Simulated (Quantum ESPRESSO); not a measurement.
# Dipole at the next field: honeycomb SiC, 1 layer

Method. Quantum ESPRESSO 7.5, RPBE, GBRV ultrasoft, PBE files; sawtooth field along the normal with dipole correction, ions clamped, threshold 1e-9 Ry; cell area 8.304 Å².

| field (V/Å) | dipole (e Å a cell) |
| --- | --- |
| 0 | 0.00000 |
| 0.1 | 0.01253 |
| 0.2 | 0.02507 |

To predict: What is the dipole at 0.4 V/Å, and what electrostatic thickness 4πα/A follows from the rows?

**Fit.** The slope is (0.02507 − (0.00000))/0.2 = 0.1253 e Å²/V, so 4πα/A = 180.95 × 0.1253/8.304 = 2.73 Å. Linear response gives p = 0.00000 + 0.1253 × (0.4) = 0.05014 e Å; a parabola through the three rows gives 0.05018.

**The withheld run.** p = 0.05017 e Å. The line misses by 0.1 % of the induced dipole and the parabola by 0.0 %. The response is linear over this range.

**Limits.** Electrons alone respond; local and semilocal functionals tend to overscreen.

Wall times in the study that this comes from, which may hold more runs than are used here (Quantum ESPRESSO's pw.x, SCF, RPBE, SiC, 2 atoms, k-mesh 12×12×1, cutoff 40 Ry): 4 runs, 22 to 30 s each, on 2 MPI ranks of AMD EPYC 7R13 (Zen 3), shared host.
